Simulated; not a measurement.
# Simulated STM of Pd(100)-(2x1)-Ag surface alloy, part 3 of 3

Aim: Tersoff-Hamann images and vacuum spectra of Pd(100)-(2x1)-Ag surface alloy.

Plane-wave DFT, PBE, built-in PAW (the session's first sound run).

So far, work function, upper face (eV): step 2 (relaxing the slab) 4.84; step 3 (band densities for the images) 4.84.

## Step 4: A changed input

Level of this step: plane-wave DFT, PBE, built-in PAW; Tersoff-Hamann images.

A run with a changed input: it repeats the earlier run that gave the images with kpoints.mp_grid.grid from [12, 22, 1] to [3, 6, 1]; its output block differs too.

input.yaml reads:

```yaml
crystal:
  lattice:
    - [5.5012907576, 0.0, 0.0]
    - [0.0, 2.7506453788, 0.0]
    - [0.0, 0.0, 23.231]
  atoms:
    - { symbol: Pd, position: [0.25, 0.5, 0.3658904051] }
    - { symbol: Pd, position: [0.75, 0.5, 0.3658904051] }
    - { symbol: Pd, position: [0.0, 0.0, 0.4496147389] }
    - { symbol: Pd, position: [0.5, 0.0, 0.4496147389] }
    - { symbol: Pd, position: [0.2513428469, 0.5, 0.5362569477] }
    - { symbol: Pd, position: [0.7486571531, 0.5, 0.5362569477] }
    - { symbol: Pd, position: [0.0, 0.0, 0.6212434354] }
    - { symbol: Ag, position: [0.5, 0.0, 0.6281479116] }
kpoints:
  mp_grid: { grid: [3, 6, 1] }
hamiltonian:
  xc: pbe
scf:
  occupations: { method: fermi_dirac, width: 0.05 }
  convergence: { dr2_threshold: 1.0e-09 }
  n_extra_bands: 18
efield:
  axis: 3
  dipole_correction: true
  ramp_position: 0.97
  ramp_width: 0.06
output:
  band_densities: [{ e_range: [-0.5, 0] }, { e_range: [0, 0.5] }]
  write_potential: true
  write_density: true
  volumetric_format: npy
```

On the command line:

```console
> dft run input.yaml --threads 4 --pin off --max-ram 6144MiB --backend cpu --events-out ev --progress --plain --runs-dir out
```

Numbers of over 12 decimals in the logs are rounded to 6 here.

The program printed:

```text
[...]
Crystal: 8 atoms, lattice volume = 351.534 Å³
Basis set: ecut = 420 eV, 6863 PW (Γ)
Bands: 91, of which v1, the nominal top of the filled ones, is band 73 counted from 1 (72 counted from 0)
Symmetry: 4 space group operations
[...]
k-points: 8 of 18
[...]
SCF iter   1: F=—  HF=-56398.009390 eV  |F-HF|=—  |Δ(HF+E_count)|=         —  Δρ=9.53e-3  dr2=1.32e0  ethr=1.77e-3  p=0.022 e·Å  D=1.12e-2 V/Å  ΔV_dip=-0.26 eV  dr2_dipole=2.11e-1  V_vac-E_F(+/−)=4.67/4.93 eV  ⟨swp⟩=8.5  Hψ=3345  notcnv=0  defer=29
[...]
SCF iter  17: F=-56397.970659 eV  HF=-56397.970659 eV  |F-HF|=1.46e-11  |Δ(HF+E_count)|=   2.15e-9  Δρ=1.74e-7  dr2=2.02e-10  ethr=1.00e-12  p=0.021 e·Å  D=1.07e-2 V/Å  ΔV_dip=-0.25 eV  dr2_dipole=1.40e-11  V_vac-E_F(+/−)=4.81/5.06 eV  ⟨swp⟩=14.2  Hψ=2664  notcnv=0
SCF 1 converged in 17 iterations: F = -56397.970659 eV  dr2 = 2.02e-10
[...]
SCF converged after 17 iterations
Free energy (F): -56397.970659 eV
[...]
Internal energy: -56397.807227 eV  (E = F + TS)
E sigma→0 (E₀):  -56397.888943 eV
Entropy (-TS):   -0.163433 eV (-20.429 meV/atom)
Fermi energy:    3.365015 eV
Dipole field:    D = 0.010731 V/Å  (p = 0.020847 e·Å, saw-weighted, corrected)
Work function:   Φ+ = 4.8117 eV   Φ− = 5.0610 eV
[...]
--- Band table (eV; the first three rows and the last of 8) ---
  k-point 0: bands = [... 69 lower, 3.1044, 3.1605, 3.3195, 3.3937, 3.4249, 3.4893, 4.2591, 5.0157, ... 14 higher]
  k-point 1: bands = [... 69 lower, 2.9716, 3.1651, 3.2275, 3.3776, 3.4140, 3.4975, 5.3799, 6.1137, ... 14 higher]
  k-point 2: bands = [... 69 lower, 3.1391, 3.3139, 3.3455, 3.3485, 3.5629, 4.6952, 7.1513, 7.1883, ... 14 higher]
  k-point 7: bands = [... 69 lower, 3.3548, 3.4056, 3.5612, 6.0935, 6.1839, 6.5154, 6.6704, 7.1939, ... 14 higher]
--- Band densities, each state counted as filled ---
  window                                       electrons  max residual (eV)  cut levels
  e_range: [-0.5, 0]                            8.888889             4.6e-6           0
  e_range: [0, 0.5]                             2.888889             6.4e-6           0
```

Elapsed: 13 s, on 4 threads of Arm Neoverse V1, shared host; peak memory 0.97 GiB.

```tsv
quantity	this run	earlier run	difference
work function, upper face (eV)	4.812	4.845	-0.033
work function, lower face (eV)	5.061	5.113	-0.052
dipole along the normal (e·Å)	0.02085	0.02245	-0.0016
decay constant at -0.5 V (Å⁻¹)	1.253	1.191	0.062
corrugation at -0.5 V, setpoint from 3.5 Å (Å)	0.1028	0.1178	-0.015
decay constant at +0.5 V (Å⁻¹)	1.113	1.138	-0.025
corrugation at +0.5 V, setpoint from 3.5 Å (Å)	0.05303	0.07143	-0.018
```

What moves beyond 0.01 in its unit (for the dipole 0.5 % and 5e-5 e·Å, for corrugations under 0.1 Å a tenth of their size): dipole along the normal (-0.0016 e·Å), decay constant at -0.5 V (+0.0623 Å⁻¹), work function, lower face (-0.0521 eV), work function, upper face (-0.033 eV) and corrugation at +0.5 V, setpoint from 3.5 Å (-0.0184 Å), among others.

The change shows in the results, which are not taken further.

## Step 5: The same run with other settings

An input spoilt on purpose, to show how the run answers: it repeats the earlier run that gave the images with efield.amplitude to 5.0, and scf.max_iter set to 80; its output block differs too.

Changes to input.yaml since step 4:

```diff
@@ -15,3 +15,3 @@
 kpoints:
-  mp_grid: { grid: [3, 6, 1] }
+  mp_grid: { grid: [12, 22, 1] }
 hamiltonian:
@@ -22,2 +22,3 @@
   n_extra_bands: 18
+  max_iter: 80
 efield:
@@ -27,2 +28,3 @@
   ramp_width: 0.06
+  amplitude: 5.0
 output:
```

The program printed:

```text
[...]
Crystal: 8 atoms, lattice volume = 351.534 Å³
Basis set: ecut = 420 eV, 6863 PW (Γ)
Bands: 91, of which v1, the nominal top of the filled ones, is band 73 counted from 1 (72 counted from 0)
Symmetry: 4 space group operations
[...]
k-points: 84 of 264
[...]
SCF iter   1: F=—  HF=-56415.211913 eV  |F-HF|=—  |Δ(HF+E_count)|=         —  Δρ=9.55e-2  dr2=1.13e2  ethr=3.10e-3  p=4.044 e·Å  D=2.08e0 V/Å  ΔV_dip=-48.35 eV  dr2_dipole=2.76e1  V_vac-E_F(+/−)=34.88/-0.80 eV  ⟨swp⟩=15.2  Hψ=57319  notcnv=0  defer=446
[...]
SCF iter  18: F=-56407.657243 eV  HF=-56407.657243 eV  |F-HF|=9.46e-11  |Δ(HF+E_count)|=  2.40e-10  Δρ=2.37e-7  dr2=4.57e-10  ethr=1.00e-12  p=3.876 e·Å  D=2.00e0 V/Å  ΔV_dip=-46.35 eV  dr2_dipole=4.12e-11  V_vac-E_F(+/−)=35.99/-0.81 eV  ⟨swp⟩=25.4  Hψ=48376  notcnv=0
WARN: efield: at this solve's end the planar-averaged density reaches 5.84e-3 e/Å³ inside the ramp window [0.9270, 0.2330] (bound 1e-5 e/Å³); the window's nearer edge stands 3.09 Å from this solve's nearest atom along the axis. Its free energy, forces, stress, dipole, levels and responses can be off, and this figure does not tell by how much. The cell may have no vacuum along `efield.axis`. A short vacuum, a low `basis.ecutwfc` or `basis.ecutrho_ratio` and negative occupations (`scf.occupations.method`) can put density there. See the manual's quickstart, § The vacuum guard
SCF 1 converged in 18 iterations: F = -56407.657243 eV  dr2 = 4.57e-10
[...]
SCF converged after 18 iterations
Free energy (F): -56407.657243 eV
[...]
Internal energy: -56407.515920 eV  (E = F + TS)
E sigma→0 (E₀):  -56407.586582 eV
Entropy (-TS):   -0.141323 eV (-17.665 meV/atom)
Fermi energy:    1.761297 eV
Dipole field:    D = 1.995334 V/Å  (p = 3.876332 e·Å, saw-weighted, corrected)
Work function:   not extracted (applied field tilts the vacuum); planar V_es + V_field profile in the machine report
[...]
Vacuum region:   at the solve's end the planar-averaged density reaches 5.84e-3 e/Å³ inside the ramp window [0.9270, 0.2330] (bound 1e-5 e/Å³)
[...]
--- Band table (eV; the first three rows and the last of 84) ---
  k-point 0: bands = [... 69 lower, 1.4604, 1.5340, 1.6807, 1.7468, 1.8066, 1.8770, 2.1252, 3.3563, ... 14 higher]
  k-point 1: bands = [... 69 lower, 1.4464, 1.4707, 1.6143, 1.6993, 1.7175, 1.8262, 2.3459, 3.5206, ... 14 higher]
  k-point 2: bands = [... 69 lower, 1.4263, 1.4778, 1.5392, 1.5999, 1.6587, 1.8562, 2.6709, 3.9167, ... 14 higher]
  k-point 83: bands = [... 69 lower, 1.7850, 1.8159, 1.8299, 4.8729, 5.1151, 5.1355, 5.2150, 5.9194, ... 14 higher]
--- Band densities, each state counted as filled ---
  window                                       electrons  max residual (eV)  cut levels
  e_range: [-0.5, 0]                            9.454545             5.2e-6           0
  e_range: [0, 0.5]                             3.333333             8.0e-5           0
```

The job ended after 3.2 min (4 threads; peak memory 2.8 GiB; 12 min of CPU time).

```tsv
quantity	this run	earlier run	difference
dipole along the normal (e·Å)	3.876	0.02245	3.9
decay constant at -0.5 V (Å⁻¹)	2.393	1.191	1.2
corrugation at -0.5 V, setpoint from 3.5 Å (Å)	0.1273	0.1178	0.0094
decay constant at +0.5 V (Å⁻¹)	2.350	1.138	1.2
corrugation at +0.5 V, setpoint from 3.5 Å (Å)	0.06647	0.07143	-0.0050
```

The applied field differs between the two, so the dipoles differ in any case.

Besides the dipole, what moves beyond 0.01 in its unit (for the dipole 0.5 % and 5e-5 e·Å, for corrugations under 0.1 Å a tenth of their size): decay constant at +0.5 V (+1.21 Å⁻¹) and decay constant at -0.5 V (+1.2 Å⁻¹).

In so strong a field the program warns of density in the ramp of the sawtooth; these numbers are not the system's.

## Step 6: What came out

```yaml
work_function: 4.84 eV
filled_states_sample_bias_minus_0p1_v_setpoint_the_mean_density_at_3p5_a: corrugation 0.078 Å, highest over Pd
filled_states_sample_bias_minus_0p5_v_setpoint_the_mean_density_at_3p5_a: corrugation 0.12 Å, highest over Pd
filled_states_sample_bias_minus_1_v_setpoint_the_mean_density_at_3p5_a: corrugation 0.12 Å, highest over Pd
empty_states_sample_bias_plus_0p1_v_setpoint_the_mean_density_at_3p5_a: corrugation 0.069 Å, highest over Ag
empty_states_sample_bias_plus_0p5_v_setpoint_the_mean_density_at_3p5_a: corrugation 0.071 Å, highest over Ag
empty_states_sample_bias_plus_1_v_setpoint_the_mean_density_at_3p5_a: corrugation 0.096 Å, highest over Ag
```

In words: The bright spots lie over Pd in the filled states and over Ag in the empty states, with corrugations from 0.069 to 0.12 Å. Filled states show Pd and empty states show Ag: the contrast follows the local density of states, not the height of the atoms alone. Between 3 and 5 Å the density falls as exp(−2κz) with κ from 1.11 to 1.22 Å⁻¹, so the current drops by a factor of 9.2 to 12 per ångström. Windows of 0.1 eV or less hold few states of the mesh, so their images are sensitive to sampling. The Tersoff-Hamann model takes an s-wave tip and leaves out forces between tip and sample. The in-plane cell was held at the value typed in, not relaxed. Spin-orbit coupling is left out, which matters for the bands of elements this heavy.

[Logs are printed without paths, hosts, clocks, repeated set-up lines and the standing remarks that a program may print on its own settings, such as how far it seeks lower states.]

[Hosts, paths, dates, database ids (printed as entryN), source tags and the programs' standing remarks are cut or masked in the printed files.]
